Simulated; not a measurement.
## The In2S2 bilayer (AB) between two gates

How do the bands of the In2S2 bilayer (AB) follow a displacement field between two gates?

Calculated with an electronic-structure code; plane-wave DFT, PBE-D3(BJ), built-in PAW.

### 1. Starting point

The cell holds 8 atoms: 4 S and 4 In. Its edges and angles: a = 3.900 Å, b = 3.900 Å, c = 57.025 Å, α = 90.0°, β = 90.0°, γ = 120.0°. Regions: layer 1: In2S2, 4 atoms (2 S and 2 In); layer 2: In2S2, 4 atoms (2 S and 2 In). Vacuum lies along c.

### 2. Relaxation

The starting cell is a guess, so the in-plane lattice and the atoms are relaxed first, with the slab cut off from its images along the normal.

Input file input.yaml:

```yaml
crystal:
  lattice:
    - [3.9, 0.0, 0.0]
    - [-1.95, 3.3774990748, 0.0]
    - [0.0, 0.0, 57.0251121992]
  atoms:
    - { symbol: S, position: [0.3333333333, 0.6666666667, 0.3857949446] }
    - { symbol: In, position: [0.0, 0.0, 0.4048440618] }
    - { symbol: In, position: [0.0, 0.0, 0.454646682] }
    - { symbol: S, position: [0.3333333333, 0.6666666667, 0.4736957992] }
    - { symbol: S, position: [0.6666666667, 0.3333333333, 0.5263042008] }
    - { symbol: In, position: [0.3333333333, 0.6666666667, 0.545353318] }
    - { symbol: In, position: [0.3333333333, 0.6666666667, 0.5951559382] }
    - { symbol: S, position: [0.6666666667, 0.3333333333, 0.6142050554] }
  periodic: [true, true, false]
kpoints:
  mp_grid: { grid: [12, 12, 1] }
hamiltonian:
  xc: pbe
  dispersion: d3bj
scf:
  occupations: { method: fermi_dirac, width: 0.05 }
  convergence: { dr2_threshold: 1.0e-09 }
relax:
  f_tol: 0.004
  max_steps: 90
  cell: {}
output:
  write_potential: true
  write_density: true
  volumetric_format: npy
```

Launch:

```console
dft run input.yaml --threads 4 --pin off --max-ram 8192MiB --backend cpu --events-out ev --progress --plain --runs-dir out
```

Numbers of over 12 decimals in the logs are rounded to 6 here.

The program printed:

```text
Warning: relax.cell: scf.convergence.dr2_threshold = 1e-9 eV is looser than the 1.50899039986e-10 eV advised for a relaxation that steers and ends on the stress (1e-10 eV for each atom of the cell: 8, times the square of relax.cell.stress_2d_tol = 0.05 N/m over 23.0 Å (the atoms' height at the walk's start and 5 Å past either face), 2.172e-2 GPa, over a crystal's default 0.05). What an SCF threshold leaves in a stress goes as its square root, and in the free energy as the threshold itself, and one threshold admits the most on a small cell: [figures from the program's tests cut] Set scf.convergence.dr2_threshold to 1.50899039986e-10 eV or tighter. [rest of the remark cut]
Engine: dft, aarch64-unknown-linux-gnu
Pseudopotentials: kind: paw
Pseudopotential: S, paw, valence charge 6, recommended cutoff 420 eV (normal), S.paw
Pseudopotential: In, paw, valence charge 13, recommended cutoff 420 eV (normal), In.paw
Functional definition: PBE
  parameter kappa = 0.804
  parameter beta = 0.066725
  exchange = pbe_x(kappa = kappa, mu = beta*pi^2/3)
  correlation = pbe_c(beta = beta)
Crystal: 8 atoms, lattice volume = 751.149 Å³
Basis set: ecut = 420 eV, 14891 PW (Γ), exchange–correlation on 54×54×768 points (8 copies of the dense FFT grid, shifted against one another)
Bands: 46, of which v1, the nominal top of the filled ones, is band 38 counted from 1 (37 counted from 0)
Symmetry: 6 space group operations
Space group: P3m1 (ITA 156), of the structure as read, at distance tolerance 9.1e-5 Å
k-points: 19 of 144 (time reversal used)
Non-local potential: S, projectors of the file, l = 0: 2, l = 1: 2, l = 2: 2
Non-local potential: In, projectors of the file, l = 0: 2, l = 1: 2, l = 2: 2, l = 3: 2
PAW form: soft (Blöchl's): semilocal exchange-correlation on the pseudo side does not see the compensation charge
PAW one-centre angular grid: S, 110 points (default); XC on 64 Gauss nodes
PAW one-centre angular grid: In, 590 points (default); XC on 64 Gauss nodes
Initial density: superposition of atomic densities (neutral atoms: chi_scale 0, normalization atom), corrected by the library's trained network
Initial wavefunctions: pseudopotential atomic-orbital guess
Functional: x = pbe(κ = 0.804, μ = 0.219515), c = pbe(β = 0.066725)
SCF iter   1: F=—  HF=-26005.664089 eV  |F-HF|=—  |Δ(HF+E_count)|=         —  Δρ=1.06e-3  dr2=2.73e-2  ethr=1.77e-3  ⟨swp⟩=14.2  Hψ=5737  notcnv=0
preconditioner: auto → Resta (q_TF=auto, 1.862 Å⁻¹)  ε∞=1.8  [insulator: Δε(μ)=1.104 eV  Ē_g=13.493 eV  σ=0.050 eV  W_gap=1.00  n_scr=38 (ndim 8)  ℏωp=11.8 eV  f_vac=0.708  D(μ)=0.00/eV (n_scr^D=0)  ε∞_Penn≈1.8  vacuum switching on, ρ_ref=1.3e-2 e/Å³]
SCF iter   2: F=—  HF=-26005.663842 eV  |F-HF|=—  |Δ(HF+E_count)|=   2.47e-4  Δρ=6.37e-4  dr2=3.37e-2  ethr=3.60e-5  ⟨swp⟩=3.5  Hψ=2016  notcnv=0  defer=64
SCF iter   3: F=—  HF=-26005.660748 eV  |F-HF|=—  |Δ(HF+E_count)|=   3.09e-3  Δρ=3.24e-4  dr2=5.72e-3  ethr=3.60e-5  ⟨swp⟩=2.5  Hψ=1108  notcnv=0  defer=64
SCF iter   4: F=—  HF=-26005.660523 eV  |F-HF|=—  |Δ(HF+E_count)|=   2.25e-4  Δρ=1.52e-4  dr2=1.85e-4  ethr=7.53e-6  ⟨swp⟩=2.5  Hψ=1085  notcnv=0  defer=64
SCF iter   5: F=—  HF=-26005.660964 eV  |F-HF|=—  |Δ(HF+E_count)|=   4.41e-4  Δρ=5.83e-5  dr2=3.19e-5  ethr=2.44e-7  ⟨swp⟩=3.3  Hψ=1935  notcnv=0  defer=64
SCF iter   6: F=—  HF=-26005.661031 eV  |F-HF|=—  |Δ(HF+E_count)|=   6.72e-5  Δρ=2.30e-5  dr2=2.90e-5  ethr=4.20e-8  ⟨swp⟩=2.9  Hψ=1801  notcnv=0  defer=64
SCF iter   7: F=—  HF=-26005.661031 eV  |F-HF|=—  |Δ(HF+E_count)|=   4.48e-7  Δρ=1.53e-5  dr2=1.78e-5  ethr=3.81e-8  ⟨swp⟩=2.8  Hψ=1250  notcnv=0  defer=64
SCF iter   8: F=—  HF=-26005.661031 eV  |F-HF|=—  |Δ(HF+E_count)|=   2.69e-7  Δρ=7.70e-6  dr2=2.95e-6  ethr=2.34e-8  ⟨swp⟩=1.5  Hψ=982  notcnv=0  defer=64
SCF iter   9: F=—  HF=-26005.661193 eV  |F-HF|=—  |Δ(HF+E_count)|=   1.62e-4  Δρ=3.20e-6  dr2=1.83e-7  ethr=3.88e-9  ⟨swp⟩=2.9  Hψ=1696  notcnv=0  defer=64
SCF iter  10: F=—  HF=-26005.661193 eV  |F-HF|=—  |Δ(HF+E_count)|=   2.10e-9  Δρ=2.03e-6  dr2=9.88e-8  ethr=2.40e-10  ⟨swp⟩=2.6  Hψ=1459  notcnv=0  defer=64
SCF iter  11: F=—  HF=-26005.661193 eV  |F-HF|=—  |Δ(HF+E_count)|=   7.70e-9  Δρ=5.33e-7  dr2=8.00e-9  ethr=1.30e-10  ⟨swp⟩=2.3  Hψ=1573  notcnv=0  defer=64
SCF iter  12: F=—  HF=-26005.661193 eV  |F-HF|=—  |Δ(HF+E_count)|=  4.77e-10  Δρ=1.94e-7  dr2=1.79e-9  ethr=1.05e-11  ⟨swp⟩=3.1  Hψ=1761  notcnv=0  defer=64
SCF iter  13: F=-26005.661193 eV  HF=-26005.661193 eV  |F-HF|=2.62e-10  |Δ(HF+E_count)|=    0.00e0  Δρ=1.30e-7  dr2=6.90e-10  ethr=1.32e-12  ⟨swp⟩=9.8  Hψ=6377  notcnv=0
SCF 1 converged in 13 iterations: F = -26005.661193 eV  dr2 = 6.90e-10
  greatest PAW one-centre occupation: 0.982 electrons in one spin orbital (limit 2), on the In atom at site 6 (counted from 0), in its partial waves of l = 2
relax step   1: F+E_penalty+E_count = -26005.66119308 eV  Δ(F+E_penalty+E_count) = +0.000e0 eV  max|allowed force component| = 7.881e-1 eV/Å  Δτ_max = 0.0000 Å  P = +2.820 N/m  Ω = 751.149 Å³  fix = [c, alpha, beta]  reactions: c +0.000 N/m  (13 SCF iters, accepted)
Crystal: 8 atoms, lattice volume = 738.188 Å³
Basis set: ecut = 420 eV, 14495 PW (Γ), exchange–correlation on 54×54×768 points (8 copies of the dense FFT grid, shifted against one another)
Initial density: handed on by an earlier stage of this run
Initial wavefunctions: those handed on with the density
iter 1 solved again at ethr=2.24e-4 eV; its pass at ethr=3.10e-3 eV (dr2=1.71e-1 eV) is discarded
SCF iter   1: F=—  HF=-26005.717857 eV  |F-HF|=—  |Δ(HF+E_count)|=         —  Δρ=4.63e-3  dr2=1.71e-1  ethr=2.24e-4  ⟨swp⟩=2.2  Hψ=6313  notcnv=0
preconditioner: auto → Resta (q_TF=auto, 1.868 Å⁻¹)  ε∞=1.8  [insulator: Δε(μ)=1.443 eV  Ē_g=13.356 eV  σ=0.050 eV  W_gap=1.00  n_scr=32 (ndim 8)  ℏωp=11.9 eV  f_vac=0.711  D(μ)=0.00/eV (n_scr^D=0)  ε∞_Penn≈1.8  vacuum switching on, ρ_ref=1.3e-2 e/Å³]
SCF iter   2: F=—  HF=-26005.685949 eV  |F-HF|=—  |Δ(HF+E_count)|=   3.19e-2  Δρ=2.52e-3  dr2=4.64e-2  ethr=2.24e-4  ⟨swp⟩=4.6  Hψ=1905  notcnv=0  defer=2
SCF iter   3: F=—  HF=-26005.680655 eV  |F-HF|=—  |Δ(HF+E_count)|=   5.29e-3  Δρ=1.31e-3  dr2=2.61e-2  ethr=6.11e-5  ⟨swp⟩=4.0  Hψ=2097  notcnv=0  defer=22
SCF iter   4: F=—  HF=-26005.679254 eV  |F-HF|=—  |Δ(HF+E_count)|=   1.40e-3  Δρ=4.54e-4  dr2=1.91e-2  ethr=3.44e-5  ⟨swp⟩=3.3  Hψ=1386  notcnv=0  defer=34
SCF iter   5: F=—  HF=-26005.677268 eV  |F-HF|=—  |Δ(HF+E_count)|=   1.99e-3  Δρ=1.85e-4  dr2=2.04e-4  ethr=2.51e-5  ⟨swp⟩=2.2  Hψ=1119  notcnv=0  defer=35
[...]
SCF iter   7: F=—  HF=-26005.779414 eV  |F-HF|=—  |Δ(HF+E_count)|=   9.37e-5  Δρ=1.48e-5  dr2=4.35e-6  ethr=1.81e-8  ⟨swp⟩=3.3  Hψ=1871  notcnv=0  defer=37
SCF iter   8: F=—  HF=-26005.779575 eV  |F-HF|=—  |Δ(HF+E_count)|=   1.60e-4  Δρ=8.24e-6  dr2=4.71e-6  ethr=5.72e-9  ⟨swp⟩=2.8  Hψ=1493  notcnv=0  defer=37
SCF iter   9: F=—  HF=-26005.779574 eV  |F-HF|=—  |Δ(HF+E_count)|=   3.91e-7  Δρ=4.23e-6  dr2=1.95e-7  ethr=5.72e-9  ⟨swp⟩=1.9  Hψ=914  notcnv=0  defer=37
SCF iter  10: F=—  HF=-26005.779574 eV  |F-HF|=—  |Δ(HF+E_count)|=   1.01e-7  Δρ=1.27e-6  dr2=1.97e-8  ethr=2.57e-10  ⟨swp⟩=3.1  Hψ=1961  notcnv=0  defer=37
SCF iter  11: F=—  HF=-26005.779574 eV  |F-HF|=—  |Δ(HF+E_count)|=   9.23e-9  Δρ=4.43e-7  dr2=7.22e-9  ethr=2.59e-11  ⟨swp⟩=2.8  Hψ=1909  notcnv=0  defer=37
SCF iter  12: F=—  HF=-26005.779574 eV  |F-HF|=—  |Δ(HF+E_count)|=   1.14e-9  Δρ=1.90e-7  dr2=1.08e-9  ethr=9.50e-12  ⟨swp⟩=2.8  Hψ=1330  notcnv=0  defer=37
SCF iter  13: F=-26005.779574 eV  HF=-26005.779574 eV  |F-HF|=3.64e-11  |Δ(HF+E_count)|=  5.09e-11  Δρ=7.61e-8  dr2=5.21e-11  ethr=1.32e-12  ⟨swp⟩=9.9  Hψ=6157  notcnv=0
SCF 3 converged in 13 iterations: F = -26005.779574 eV  dr2 = 5.21e-11
relax step   3: F+E_penalty+E_count = -26005.77957442 eV  Δ(F+E_penalty+E_count) = -1.021e-1 eV  max|allowed force component| = 4.481e-2 eV/Å  Δτ_max = 0.1942 Å  P = -0.104 N/m  Ω = 744.583 Å³  energy of the carried Pulay correction = +3.871e-4 eV  fix = [c, alpha, beta]  reactions: c -0.000 N/m  (13 SCF iters, accepted)
[...]
relax step   4: F+E_penalty+E_count = -26005.78034205 eV  Δ(F+E_penalty+E_count) = -7.676e-4 eV  max|allowed force component| = 2.116e-2 eV/Å  Δτ_max = 0.0339 Å  P = -0.020 N/m  Ω = 743.228 Å³  energy of the carried Pulay correction = +4.674e-4 eV  fix = [c, alpha, beta]  reactions: c -0.000 N/m  (10 SCF iters, accepted)
[...]
relax step   5: F+E_penalty+E_count = -26005.78052757 eV  Δ(F+E_penalty+E_count) = -1.855e-4 eV  max|allowed force component| = 1.504e-3 eV/Å  Δτ_max = 0.0085 Å  P = +0.020 N/m  Ω = 742.526 Å³  energy of the carried Pulay correction = +5.091e-4 eV  fix = [c, alpha, beta]  reactions: c +0.000 N/m  (10 SCF iters, accepted)
Initial wavefunctions: pseudopotential atomic-orbital guess (no wavefunctions were taken with the density)
iter 1 solved again at ethr=1.90e-7 eV; its pass at ethr=3.10e-3 eV (dr2=1.44e-4 eV) is discarded
SCF iter   1: F=—  HF=-26005.780047 eV  |F-HF|=—  |Δ(HF+E_count)|=         —  Δρ=9.37e-6  dr2=1.14e-7  ethr=1.90e-7  ⟨swp⟩=5.7  Hψ=9224  notcnv=0
SCF iter   2: F=—  HF=-26005.780035 eV  |F-HF|=—  |Δ(HF+E_count)|=   1.14e-5  Δρ=4.43e-6  dr2=2.36e-8  ethr=1.51e-10  ⟨swp⟩=4.2  Hψ=2909  notcnv=0
SCF iter   3: F=—  HF=-26005.780035 eV  |F-HF|=—  |Δ(HF+E_count)|=   3.12e-8  Δρ=7.49e-7  dr2=3.48e-9  ethr=3.10e-11  ⟨swp⟩=2.1  Hψ=1635  notcnv=0
SCF iter   4: F=—  HF=-26005.780035 eV  |F-HF|=—  |Δ(HF+E_count)|=   1.20e-9  Δρ=3.08e-7  dr2=4.50e-9  ethr=1.32e-12  ⟨swp⟩=17.9  Hψ=8293  notcnv=0
SCF iter   5: F=—  HF=-26005.780035 eV  |F-HF|=—  |Δ(HF+E_count)|=  3.89e-10  Δρ=1.73e-7  dr2=1.05e-9  ethr=4.58e-12  ⟨swp⟩=2.0  Hψ=1002  notcnv=0
SCF iter   6: F=-26005.780035 eV  HF=-26005.780035 eV  |F-HF|=8.73e-11  |Δ(HF+E_count)|=  6.18e-11  Δρ=7.99e-8  dr2=5.96e-11  ethr=1.32e-12  ⟨swp⟩=8.9  Hψ=5209  notcnv=0
SCF 6 converged in 6 iterations: F = -26005.780035 eV  dr2 = 5.96e-11
relax step   6: F+E_penalty+E_count = -26005.78003544 eV  Δ(F+E_penalty+E_count) = +4.921e-4 eV  max|allowed force component| = 1.562e-3 eV/Å  Δτ_max = 0.0000 Å  P = +0.018 N/m  Ω = 742.526 Å³  fix = [c, alpha, beta]  reactions: c +0.000 N/m  stress off target by 1.79e-2 N/m on what of the cell is left free  SCF on the basis re-selected at this cell (its energy is not comparable with the rows above)  (6 SCF iters)
basis re-selected at this cell: Δ(F+E_penalty+E_count) = +4.921e-4 eV, ΔP = -0.002 N/m vs the last step (what re-selecting the basis moved, of the pressure what is left beyond the Pulay correction that the steps carried, after the strain that the cell walked since its last selection, with what the two solves' SCF thresholds leave and, on support functions, any second-order correction that the steps lacked; it is no m [...]
WARN: The output density's exchange-correlation potential varies sharply where the density is thin. Do not read a vacuum level from v_tot or v_xc, or from such a field of the output density. On a cell that repeats whose density bears no net charge and no dipole along the vacuum's axis use v_es (v_loc + v_h of the components); under efield.dipole_correction with no amplitude use v_es + v_field, which holds any externa [...]
SCF converged after 6 iterations
Free energy (F): -26005.780035 eV
Harris-Foulkes:  -26005.780035 eV  (|F-HF|=8.73e-11)
Internal energy: -26005.780035 eV  (E = F + TS)
E sigma→0 (E₀):  -26005.780035 eV
Entropy (-TS):   -0.000000 eV (-0.000 meV/atom)
Fermi energy:    -5.350586 eV
--- Per-component energies (eV) ---
  E_band       = -1194.555260
  E_kinetic    = 1396.571854
  E_local      = -371755.035451  (includes V_loc(G=0)·N_el)
  E_nonlocal   = 1584.750296
  E_hartree    = 184780.241271
  E_xc         = -1247.277916
  E_vxc        = -743.824471  (∫ρ·V_xc dr)
  E_paw        = -19023.692509  (= ΣΔE_a)
  E_vpaw       = -1237.499017  (= ΣTr[D̂ρ^β])
  E_aug_tail   = 0.000111  (compensation charges beyond the density's cutoff)
  E_ewald      = 178260.623111
  E_disp       = -1.960802  (pairwise vdW)
  E_smearing   = -0.000000  (= −TS)
  E_closure    = 0.000000  (closes the sum)
  Σ components = -26005.780035   (vs F -26005.780035, Δ=0.00e0)
--- Forces (eV/Å), atoms counted from 1 ---
  atom   1  S      0.00000000    -0.00000000    -0.00154629
  atom   2  In     0.00000000     0.00000000    -0.00094671
  atom   3  In     0.00000000     0.00000000    -0.00059822
  atom   4  S      0.00000000    -0.00000000     0.00053342
  atom   5  S      0.00000000    -0.00000000    -0.00063217
  atom   6  In     0.00000000     0.00000000     0.00066674
  atom   7  In     0.00000000     0.00000000     0.00096198
  atom   8  S      0.00000000    -0.00000000     0.00156167
  max |Σ_I F_I| component: 4.16e-7 eV/Å
--- 2D stress c σ (N/m, compression-positive) ---
        0.017946      -0.000000       0.000000
        0.000000       0.017946      -0.000000
        0.000000      -0.000000       0.000000
  P = ½ c Tr σ = 0.0179 N/m
--- Band table (eV; the first three rows and the last of 19) ---
  k-point 0: bands = [... 34 lower, -7.0570, -7.0570, -6.8230, -6.1347, -4.7371, -4.1729, -3.1497, -3.1070, ... 4 higher]
  k-point 1: bands = [... 34 lower, -7.1673, -7.1214, -6.6709, -6.1002, -4.3836, -3.9545, -2.8259, -2.7729, ... 4 higher]
  k-point 2: bands = [... 34 lower, -7.3589, -7.2929, -6.5651, -6.1363, -3.7959, -3.5804, -2.4909, -2.4438, ... 4 higher]
  k-point 18: bands = [... 34 lower, -7.8755, -7.7906, -7.3192, -7.2068, -3.7079, -3.6766, -2.8788, -2.8720, ... 4 higher]
  the weakly bound empty levels are not read free of the cell's end (no_gap_told)
--- Relaxed structure (5 steps of the walk, 5 accepted, 1 SCFs on fresh bases) ---
  F+E_penalty+E_count = -26005.78003544 eV   max|allowed force component| = 1.562e-3 eV/Å   (the final SCF, on the basis selected at the relaxed cell)
  cell:  # Å, volume = 742.5259 Å³
    - [3.877550, 0.0, 0]
    - [-1.938775, 3.358057, 0]
    - [0, 0, 57.0251121992]
  atoms:
    - { symbol: S, position: [0.333333, 0.666667, 0.384027] }
    - { symbol: In, position: [-1.8503717076008884e-17, -3.238150488543893e-17, 0.404926] }
    - { symbol: In, position: [-1.850371707600888e-17, -3.238150488543893e-17, 0.453980] }
    - { symbol: S, position: [0.333333, 0.666667, 0.474747] }
    - { symbol: S, position: [0.666667, 0.333333, 0.525244] }
    - { symbol: In, position: [0.333333, 0.666667, 0.546022] }
    - { symbol: In, position: [0.333333, 0.666667, 0.595078] }
    - { symbol: S, position: [0.666667, 0.333333, 0.615976] }
```

Run time: 2.3 min. Hardware: 4 threads of Arm Neoverse V1, shared host; peak memory 1.4 GiB; 9 min of CPU time.

Step by step:

```tsv
step	energy less that of the first step (eV)	largest force component (eV/Å)	volume (Å³)
1	0.0000	0.7881	751.15
2	-0.0163	0.9282	738.19
3	-0.1184	0.0448	744.58
4	-0.1191	0.0212	743.23
5	-0.1193	0.0015	742.53
6*	-0.1188	0.0016	742.53
```

Relaxation steps marked * repeat the geometry before them on a plane-wave basis chosen anew for their cell, so energy and pressure can jump there.

The run keeps the 6 symmetry operations that it works with, so distortions that break them were not tested.

```tsv
cell as run	before	after	change
a (Å)	3.900	3.878	-0.6 %
b (Å)	3.900	3.878	-0.6 %
```

The atoms that moved most (Å, along periodic axes as changes of fractional coordinates times the final cell, across vacuum about the mean position):

```tsv
atom	dx	dy	dz	length
S8	0.000	0.000	0.101	0.101
S1	0.000	0.000	-0.101	0.101
S5	0.000	0.000	-0.060	0.060
S4	0.000	0.000	0.060	0.060
In6	0.000	0.000	0.038	0.038
In3	0.000	0.000	-0.038	0.038
```

The lattice constant a goes from 3.900 to 3.878 Å.

(Continued in part 2 of 3.)

[Logs are printed without paths, hosts, clocks, repeated set-up lines and the standing remarks that a program may print on its own settings, such as how far it seeks lower states.]

[Hosts, paths, dates, database ids (printed as entryN), source tags and the programs' standing remarks are cut or masked in the printed files.]

[Maps of the electrostatic potential energy from the program leave out the sawtooth potential of an applied field or a dipole correction, so their vacuum need not be flat; planar profiles and work functions include it.]
